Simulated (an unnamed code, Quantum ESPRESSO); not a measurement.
# Rh(100), 3 layers, 2×2 cell, Na on a bridge site: simulated STM images, part 4 of 5

What would a tunnelling microscope show on Rh(100), 3 layers, 2×2 cell, Na on a bridge site at either bias?

Quantum ESPRESSO 7.5; plane-wave DFT, PBEsol, GBRV ultrasoft pseudopotentials; geometry and cross-check by the unnamed code with PAW datasets.

So far. Step 2 (Relaxation with the unnamed code): The relaxation lowers the energy by 14 meV an atom. Held were the atoms numbered 1, 2, 3 and 4; the forces quoted are those on the free ones. Step 4 (Electrostatic potential): The vacuum slopes by 271 meV/Å, alike on both sides: the field of the images of an uncorrected polar slab, so these levels are no clean work functions.

### Step 7. Image for the window 0 to 0.5 eV

ildos1.in

```
&inputpp
  prefix = 'nscf'
  outdir = './out'
  filplot = 'ildos1.dat'
  plot_num = 10
  emin = 3.4745
  emax = 3.9745
/
```

Started as:

```
$ OMP_NUM_THREADS=1 mpirun -n 8 pp.x -in ildos1.in > ildos1.out
```

Hardware: 8 MPI ranks of Arm Neoverse V1, shared host.

Read from the output:

```
corrugation, 0 to 0.5 eV, current set at 2.5 Å                                   : 0.9055 Å
corrugation, 0 to 0.5 eV, current set at 3.5 Å                                   : 0.5857 Å
decay constant κ of the states from 0 to 0.5 eV (the density falls as exp(−2κz)) : 0.7671 Å⁻¹
```

Window 0 to 0.5 eV. Planar mean of the window's density against height over the top atom:

```
height over the top atom (Å)  planar mean of the window's density (e/Å³)
                        1.50                                      5.7e-4
                        1.70                                      4.5e-4
                        1.90                                      3.5e-4
                        2.10                                      2.7e-4
                        2.30                                      2.0e-4
                        2.50                                      1.5e-4
                        2.70                                      1.1e-4
                        2.90                                      8.5e-5
                        3.10                                      6.3e-5
                        3.30                                      4.7e-5
                        3.50                                      3.4e-5
                        3.70                                      2.5e-5
                        3.90                                      1.8e-5
                        4.10                                      1.3e-5
                        4.30                                      9.2e-6
                        4.50                                      6.6e-6
                        4.70                                      4.8e-6
                        4.90                                      3.4e-6
```

Density over a1 and a2. Window 0 to 0.5 eV about the Fermi level; constant height, 2.5 Å over the top atom.

Values in units of 1e-4 e/Å³, 12 rows by 16 columns, each cell a mean:
```
2.0 2.3 2.5 2.7 2.7 2.6 2.4 2.1 1.8 1.6 1.4 1.3 1.3 1.4 1.5 1.7
1.9 2.1 2.3 2.5 2.5 2.4 2.2 1.9 1.7 1.5 1.3 1.2 1.2 1.3 1.4 1.6
1.6 1.8 2.0 2.1 2.1 2.0 1.9 1.7 1.5 1.3 1.2 1.1 1.1 1.1 1.3 1.4
1.4 1.6 1.7 1.8 1.8 1.7 1.6 1.5 1.3 1.2 1.0 1.0 1.0 1.0 1.1 1.2
1.2 1.3 1.5 1.5 1.5 1.5 1.4 1.3 1.1 1.0 0.9 0.9 0.9 0.9 1.0 1.1
1.1 1.2 1.3 1.4 1.4 1.4 1.3 1.2 1.1 1.0 0.9 0.8 0.8 0.9 0.9 1.0
1.2 1.3 1.4 1.4 1.4 1.4 1.3 1.2 1.1 1.0 0.9 0.8 0.8 0.9 0.9 1.0
1.3 1.4 1.5 1.6 1.6 1.5 1.4 1.3 1.2 1.0 1.0 0.9 0.9 0.9 1.0 1.1
1.4 1.6 1.8 1.8 1.9 1.8 1.7 1.5 1.3 1.2 1.1 1.0 1.0 1.0 1.1 1.3
1.7 1.9 2.1 2.2 2.2 2.1 2.0 1.8 1.5 1.4 1.2 1.1 1.1 1.2 1.3 1.5
1.9 2.2 2.4 2.5 2.6 2.5 2.3 2.0 1.7 1.5 1.3 1.3 1.2 1.3 1.5 1.7
2.0 2.3 2.6 2.7 2.7 2.6 2.4 2.1 1.9 1.6 1.4 1.3 1.3 1.4 1.5 1.8
```
Columns: a1 from 0 to 0.979; rows upwards: a2 from 0 to 0.978.

Tip height over the top atom over a1 and a2. Window 0 to 0.5 eV about the Fermi level; constant current, set by the mean density at 2.5 Å.

Values in Å, 12 rows by 16 columns, each cell a mean:
```
2.69 2.76 2.82 2.85 2.86 2.83 2.79 2.71 2.63 2.53 2.44 2.38 2.37 2.42 2.50 2.59
2.63 2.71 2.77 2.80 2.81 2.78 2.73 2.66 2.57 2.48 2.39 2.33 2.32 2.36 2.44 2.54
2.54 2.62 2.68 2.71 2.72 2.69 2.64 2.57 2.48 2.39 2.30 2.24 2.23 2.28 2.36 2.45
2.43 2.51 2.57 2.60 2.60 2.58 2.54 2.46 2.37 2.28 2.19 2.14 2.13 2.17 2.25 2.34
2.33 2.41 2.46 2.49 2.50 2.48 2.43 2.36 2.27 2.18 2.10 2.04 2.03 2.07 2.15 2.24
2.27 2.35 2.40 2.43 2.44 2.42 2.37 2.30 2.22 2.13 2.04 1.99 1.98 2.02 2.10 2.19
2.28 2.36 2.41 2.44 2.45 2.43 2.38 2.31 2.23 2.14 2.05 2.00 1.99 2.03 2.11 2.20
2.36 2.43 2.49 2.52 2.52 2.50 2.45 2.38 2.30 2.20 2.12 2.06 2.05 2.09 2.17 2.27
2.46 2.54 2.60 2.63 2.64 2.61 2.56 2.49 2.40 2.31 2.22 2.17 2.16 2.20 2.28 2.37
2.57 2.65 2.71 2.74 2.74 2.72 2.67 2.60 2.51 2.41 2.33 2.27 2.26 2.30 2.38 2.48
2.65 2.73 2.79 2.82 2.82 2.80 2.75 2.68 2.59 2.50 2.41 2.35 2.34 2.38 2.46 2.56
2.69 2.77 2.83 2.86 2.86 2.84 2.79 2.72 2.63 2.54 2.45 2.39 2.38 2.42 2.51 2.60
```
Columns: a1 from 0 to 0.979; rows upwards: a2 from 0 to 0.978.

Density over a1 and a2. Window 0 to 0.5 eV about the Fermi level; constant height, 3.5 Å over the top atom.

Ten even steps from '_' (2.18 × 1e-5 e/Å³) to '@' (5.23 × 1e-5 e/Å³), each cell a mean:
```
**####%%%%@@@@@@@@@@@@%%%%##**++++====----------------====++
****##%%%%@@@@@@@@@@%%%%####**++++==--------::--------====++
++**####%%%%%%%%%%%%%%####****++====----::::::::::------==++
++++****######%%########****++====----::::::::::::::------==
====++********####******++++====----::::....::......::------
--====++++++**++****++++++====----::::................::::--
----======++++++++++++======--::::::......__..__......::::::
::------================------::::........________........::
::::::------========------::::::......________________......
::::::------------------::::::......____________________....
..::::------------------::::........__________________......
..::::------------------::::........____________________....
::::::--------------------::::::....__________________......
::::------============------::::........____________......::
------====================----::::::......________......::::
--====++++++++++++++++++====----::::::................::::--
====++++++************++++++==------::..............::::----
==++++****############****++++==------::::::::::::::::----==
++****####%%%%%%%%%%%%####**++++====----::::::::::------====
****####%%%%@@@@@@@@%%%%####**++++==--------::::------====++
****##%%%%@@@@@@@@@@@@%%%%##****++====----------------====++
**####%%%%@@@@@@@@@@@@%%%%##**++++====----------------==++++
```
Columns: a1 from 0 to 0.979; rows upwards: a2 from 0 to 0.978.

Tip height over the top atom over a1 and a2. Window 0 to 0.5 eV about the Fermi level; constant current, set by the mean density at 3.5 Å.

Ten even steps from '0' (3.19 Å) to '9' (3.75 Å), each cell a mean:
```
788999999999888776554444455567
778899999999887766554444445566
778889999998877665544444444556
677888888888777655443333344455
666778888887766554433323333445
556677777776665543332222233344
455666666666654433221111122233
445556666655544332211100111223
344455555555443322110000011222
334445555554433221110000001122
333444455444433221100000001112
333444455444433221100000001122
334455555554443222110000001122
344555555555544322211000111223
445566666666554433221111112233
556666677666655443322222222334
566777777777666554333222233345
667778888887776654443333334455
677888889888877665544333344556
778899999998887766554444445566
788899999999887766554444445567
888999999999888776555444455667
```
Columns: a1 from 0 to 0.979; rows upwards: a2 from 0 to 0.978.

### Step 8. Image for the window -1.5 to 0 eV

ildos2.in

```
&inputpp
  prefix = 'nscf'
  outdir = './out'
  filplot = 'ildos2.dat'
  plot_num = 10
  emin = 1.9745
  emax = 3.4745
/
```

Started as:

```
$ OMP_NUM_THREADS=1 mpirun -n 8 pp.x -in ildos2.in > ildos2.out
```

Read from the output:

* corrugation, -1.5 to 0 eV, current set at 2.5 Å: 0.8050 Å
* corrugation, -1.5 to 0 eV, current set at 3.5 Å: 0.5873 Å
* decay constant κ of the states from -1.5 to 0 eV (the density falls as exp(−2κz)): 0.8590 Å⁻¹

Window -1.5 to 0 eV. Planar mean of the window's density against height over the top atom:

```
height over the top atom (Å)  planar mean of the window's density (e/Å³)
                        1.50                                     0.00114
                        1.70                                      8.5e-4
                        1.90                                      6.3e-4
                        2.10                                      4.6e-4
                        2.30                                      3.4e-4
                        2.50                                      2.4e-4
                        2.70                                      1.8e-4
                        2.90                                      1.3e-4
                        3.10                                      9.0e-5
                        3.30                                      6.4e-5
                        3.50                                      4.5e-5
                        3.70                                      3.2e-5
                        3.90                                      2.2e-5
                        4.10                                      1.5e-5
                        4.30                                      1.1e-5
                        4.50                                      7.5e-6
                        4.70                                      5.4e-6
                        4.90                                      3.8e-6
```

Tip height over the top atom over a1 and a2. Window -1.5 to 0 eV about the Fermi level; constant current, set by the mean density at 2.5 Å.

Ten even steps from '0' (2.05 Å) to '9' (2.84 Å), each cell a mean:
```
788999999999988766554444455667
788899999999887766554444445566
778889999998877665544444445566
677888888888777655443333344556
667778888877766554433333333445
556677777777665544332222223344
455666666666554433222111122334
344555565555544332211111111223
334445555554443322110000011122
333444444444433221100000001112
233444444444333221100000000112
233444444444333221100000000112
334444555444433221110000001122
344455555555444322111000111223
445556666665554433221111112233
555666777766655443322222222334
566777777777666544332222233445
667788888888776655443333334455
677888999988877665544333344556
778899999998887766554444445566
788999999999888766554444455667
788999999999988776554444455667
```
Columns: a1 from 0 to 0.979; rows upwards: a2 from 0 to 0.978.

### Step 9. Cross-check with the unnamed code

A second code with its own PAW datasets, on the same atoms.

Level of this step: plane-wave DFT, PBE, unnamed-code PAW (unnamed code).

input.yaml

```yaml
crystal:
  lattice:
    - [5.374011537, 0.0, 0.0]
    - [0.0, 5.374011537, 0.0]
    - [0.0, 0.0, 20.8]
  atoms:
    - { symbol: Rh, position: [0.0, 0.0, 0.3605769231] }
    - { symbol: Rh, position: [0.0, 0.5, 0.3605769231] }
    - { symbol: Rh, position: [0.5, 0.0, 0.3605769231] }
    - { symbol: Rh, position: [0.5, 0.5, 0.3605769231] }
    - { symbol: Rh, position: [0.25, 0.2507080485, 0.4504206113] }
    - { symbol: Rh, position: [0.25, 0.7492919515, 0.4504206113] }
    - { symbol: Rh, position: [0.75, 0.2516017859, 0.4502261902] }
    - { symbol: Rh, position: [0.75, 0.7483982141, 0.4502261902] }
    - { symbol: Rh, position: [-0.0022051263, 0.0, 0.5382515466] }
    - { symbol: Rh, position: [0.0003454284, 0.5, 0.5408439753] }
    - { symbol: Rh, position: [0.5022051263, 0.0, 0.5382515466] }
    - { symbol: Rh, position: [0.4996545716, 0.5, 0.5408439753] }
    - { symbol: Na, position: [0.25, 0.0, 0.6573405548] }
kpoints:
  mp_grid: { grid: [8, 8, 1] }
hamiltonian:
  xc: pbe
scf:
  occupations: { method: fermi_dirac, width: 0.05 }
  convergence: { dr2_threshold: 1.0e-08 }
output:
  band_densities:
    - { e_range: [-0.5, 0.0] }
    - { e_range: [0.0, 0.5] }
    - { e_range: [-1.5, 0.0] }
  write_potential: true
  write_density: true
  volumetric_format: npy
```

Started as:

```
$ dft run input.yaml --threads 8 --pin off --max-ram 16384MiB --backend cpu --events-out ev --progress --plain --runs-dir out
```

Numbers of over 12 decimals in the logs are rounded to 6 here.

Log:

```text
[...]
Crystal: 13 atoms, lattice volume = 600.704 Å³
Basis set: ecut = 420 eV, 11653 PW (Γ)
Bands: 128, of which v1, the nominal top of the filled ones, is band 107 counted from 1 (106 counted from 0)
Symmetry: 4 space group operations
[...]
k-points: 25 of 64
[...]
SCF iter   1: F=—  HF=-78314.428759 eV  |F-HF|=—  |Δ(HF+E_count)|=         —  Δρ=3.09e-2  dr2=5.46e1  ethr=1.77e-3  ⟨swp⟩=7.5  Hψ=12631  notcnv=0  defer=62
[...]
SCF iter  11: F=-78313.584047 eV  HF=-78313.584047 eV  |F-HF|=1.51e-8  |Δ(HF+E_count)|=   1.72e-8  Δρ=6.09e-7  dr2=4.15e-9  ethr=4.69e-12  ⟨swp⟩=17.0  Hψ=10113  notcnv=0
SCF 1 converged in 11 iterations: F = -78313.584047 eV  dr2 = 4.15e-9
[...]
SCF converged after 11 iterations
Free energy (F): -78313.584047 eV
[...]
Internal energy: -78313.419484 eV  (E = F + TS)
E sigma→0 (E₀):  -78313.501766 eV
Entropy (-TS):   -0.164564 eV (-12.659 meV/atom)
Fermi energy:    3.843041 eV
[...]
--- Band table (eV; the first three rows and the last of 25) ---
  k-point 0: bands = [... 103 lower, 4.1173, 4.1363, 4.1547, 4.1575, 4.3817, 4.3849, 4.5222, 4.5351, ... 17 higher]
  k-point 1: bands = [... 103 lower, 3.9995, 4.0405, 4.1051, 4.2105, 4.2202, 4.2264, 4.3677, 4.4613, ... 17 higher]
  k-point 2: bands = [... 103 lower, 3.7581, 3.8457, 3.9508, 4.1334, 4.3079, 4.3138, 4.3146, 4.3277, ... 17 higher]
  k-point 24: bands = [... 103 lower, 2.9195, 2.9964, 3.0019, 3.0145, 3.0199, 3.5740, 3.6378, 3.6424, ... 17 higher]
--- Band densities, each state counted as filled ---
  window                                       electrons  max residual (eV)  cut levels
  e_range: [-0.5, 0]                            9.843750             1.3e-5           0
  e_range: [0, 0.5]                            10.000000             1.7e-4           0
  e_range: [-1.5, 0]                           33.187500             1.3e-5           0
```

The job ended after 46 s (8 threads; peak memory 3.9 GiB; 5.8 min of CPU time).

Read from the output:

```
free energy                                                                       : -78313.5840 eV
energy at zero smearing                                                           : -78313.5018 eV
smearing term TS                                                                  : 0.1646 eV
Fermi energy                                                                      : 3.843 eV
corrugation, -0.5 to 0 eV, current set at 2.5 Å                                   : 0.9823 Å
corrugation, -0.5 to 0 eV, current set at 3.5 Å                                   : 0.6054 Å
decay constant κ of the states from -0.5 to 0 eV (the density falls as exp(−2κz)) : 0.8658 Å⁻¹
apparent barrier height (κ/0.512)², -0.5 to 0 eV                                  : 2.856 eV
corrugation, 0 to 0.5 eV, current set at 2.5 Å                                    : 1.040 Å
corrugation, 0 to 0.5 eV, current set at 3.5 Å                                    : 0.6329 Å
decay constant κ of the states from 0 to 0.5 eV (the density falls as exp(−2κz))  : 0.8178 Å⁻¹
apparent barrier height (κ/0.512)², 0 to 0.5 eV                                   : 2.548 eV
corrugation, -1.5 to 0 eV, current set at 2.5 Å                                   : 0.9211 Å
corrugation, -1.5 to 0 eV, current set at 3.5 Å                                   : 0.6077 Å
```

Tip height over the top atom over a1 and a2. Window -0.5 to 0 eV about the Fermi level; constant current, set by the mean density at 2.5 Å.

Ten even steps from '0' (1.91 Å) to '9' (2.89 Å), each cell a mean:
```
788899999999999888776665544444556667
788899999999999888776655544444555667
778888999999988887766555444444455566
677788888888888777665544433333444556
667777888888877776655443333333334455
556667777777776665554433222222233445
455566666666666555443322211111222334
444555566666555544433221111111112233
334445555555554443322211000000011222
333444445554444433322110000000001122
233344444444444333221110000000001112
233344444444444333222110000000001122
334444555555544443322111000000011122
344455555555555444332221110001112223
445556666666665554443322111111122334
555666777777766655544332222222223344
566777778887777766555443332223334455
677788888888888777665544333333344556
777888899999888877766554444344445566
778889999999998887776655444444455667
788899999999999888776655544444555667
788999999999999988776665554445556667
```
Columns: a1 from 0 to 0.972; rows upwards: a2 from 0 to 0.972.

Tip height over the top atom over a1 and a2. Window -0.5 to 0 eV about the Fermi level; constant current, set by the mean density at 3.5 Å.

Ten even steps from '0' (3.16 Å) to '9' (3.76 Å), each cell a mean:
```
788899999999999888776655544444555667
778889999999998887776655444444455667
777888999999988877766554444444445566
677788888888888777665544433333444556
666777788888777766655443333333334455
556667777777776665544333222222233344
455566666666666555443322211111222334
344555566666555544333221111111112233
334445555555554443322211000000011222
333444445554444433322110000000001122
233344444444444333221110000000001112
233444444444444433222110000000001122
333444555555544433322111000000011122
344455555555555444332211110001111223
445556666666665554433322111111122333
555666677777666655544332222222223344
566677777777777666554433332223333445
667778888888887776655544333333344555
677888899999888877665554443334445556
778889999999998887766555444444455566
788899999999999888776655544444555667
788899999999999888776655544444555667
```
Columns: a1 from 0 to 0.972; rows upwards: a2 from 0 to 0.972.

(Continued in part 5 of 5.)

[Logs are printed without paths, hosts, clocks, repeated set-up lines and the standing remarks that a program may print on its own settings, such as how far it seeks lower states.]

[Hosts, paths, dates, database ids (printed as entryN), source tags and the programs' standing remarks are cut or masked in the printed files.]

[Maps of the electrostatic potential energy from the unnamed code leave out the sawtooth potential of an applied field or a dipole correction, so their vacuum need not be flat; planar profiles and work functions include it.]
